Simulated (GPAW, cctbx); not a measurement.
## By hand: from a DFT structure factor to an extinction distance in PbF2

PbF2, Fm-3m (no. 225), a = 5.9608 Å, b = 5.9608 Å, c = 5.9608 Å, α = 90.00°, β = 90.00°, γ = 90.00°.

```
atom  mult.    x    y    z
 Pb1      4    0    0    0
  F1      8  1/4  3/4  3/4
```

The structure was built from the fluorite structure type, with a starting volume within about 10 % of a database entry's, and then relaxed; it need not be the stable form.

A DFT run (GPAW, PBE, 550 eV, 6×6×6 k-points, Fermi–Dirac width 0.05 eV) gives the static X-ray structure factor of 020 as 228.568 e for the conventional cell; superposed free atoms give 230.805 e. **Problem.** Find the Fourier component V of the crystal potential and the two-beam extinction distance at 120 kV in both cases.

## 1. Geometry

The cell volume is Ω = 211.79 Å³ and d(020) = 2.9804 Å, so g = 1/d = 0.3355 Å⁻¹.

## 2. The nuclei

Electrons feel nuclei as well as electrons, so the nuclear charges are summed with the same phases.

Phase sums Σ exp(2πi h·x), turned so that the total is real and positive: Pb +4.000, F -8.000. Then F_Z = 82 × (+4.000) + 9 × (-8.000) = 256.00 e. The electron term has the same sign for this reflection.

## 3. Mott–Bethe

Poisson's equation, term by term, gives V = (e/4πε₀)(F_Z − F)/(πΩg²), with e/4πε₀ = 14.3996 V Å.

The prefactor is 14.3996 × 2.9804²/(π × 211.79) = 0.19224 V per electron. Free atoms: (256.00 − 230.805) × 0.19224 = 4.843 V. Crystal: (256.00 − 228.568) × 0.19224 = 5.274 V. F changes by -0.97 % and V by +8.9 %: the same 2.24 e is measured against F_Z − F = 25.2 e in place of F = 230.8 e.

## 4. Extinction distance

In the two-beam case ξ = 1/(λU) with U = 2γm₀eV/h², that is ξ = 150.41 V Å²/(γλV).

At 120 kV, λ = 0.03349 Å and γ = 1.2348. Free atoms: ξ = 751 Å. Crystal: ξ = 690 Å. The thickness fringes go as sin²(πt/ξ), so the two patterns slip by a quarter of a period when t|1/ξ₁ − 1/ξ₀| = 1/4, at t ≈ 211 nm. Thermal motion, absorption and many-beam coupling, left out here, change a real pattern.

## 5. Answer

V(020) is 5.27 V against 4.84 V, and ξ is 690 against 751 Å. Limits: static atoms, two beams.

What the underlying runs cost (PbF2), on shared hosts:

| program | run | level | atoms | k-mesh | cutoff | hardware | wall time |
| --- | --- | --- | --- | --- | --- | --- | --- |
| GPAW | relaxation | PBE | 3 | 4×4×4 | 900 eV | 4 MPI ranks of Arm Neoverse V2 | 13 s |
| GPAW | SCF and density | PBE | 3 | 6×6×6 | 550 eV | 4 MPI ranks of Arm Neoverse V2 | 6.3 s |
| cctbx | structure factors | – | – | – | – | 1 thread of Arm Neoverse V2 | 0.3 s |

Each time is that of one step. Some steps read the files of earlier runs, which need not all be listed here.

[Outputs are excerpts: Python notices, other lines and further rows are left out; steps that failed or that the build refused (PBEsol, TPSS) are not shown.]

[Logs are printed without paths, hosts, clocks, repeated set-up lines and the standing remarks that a program may print on its own settings, such as how far it seeks lower states.]
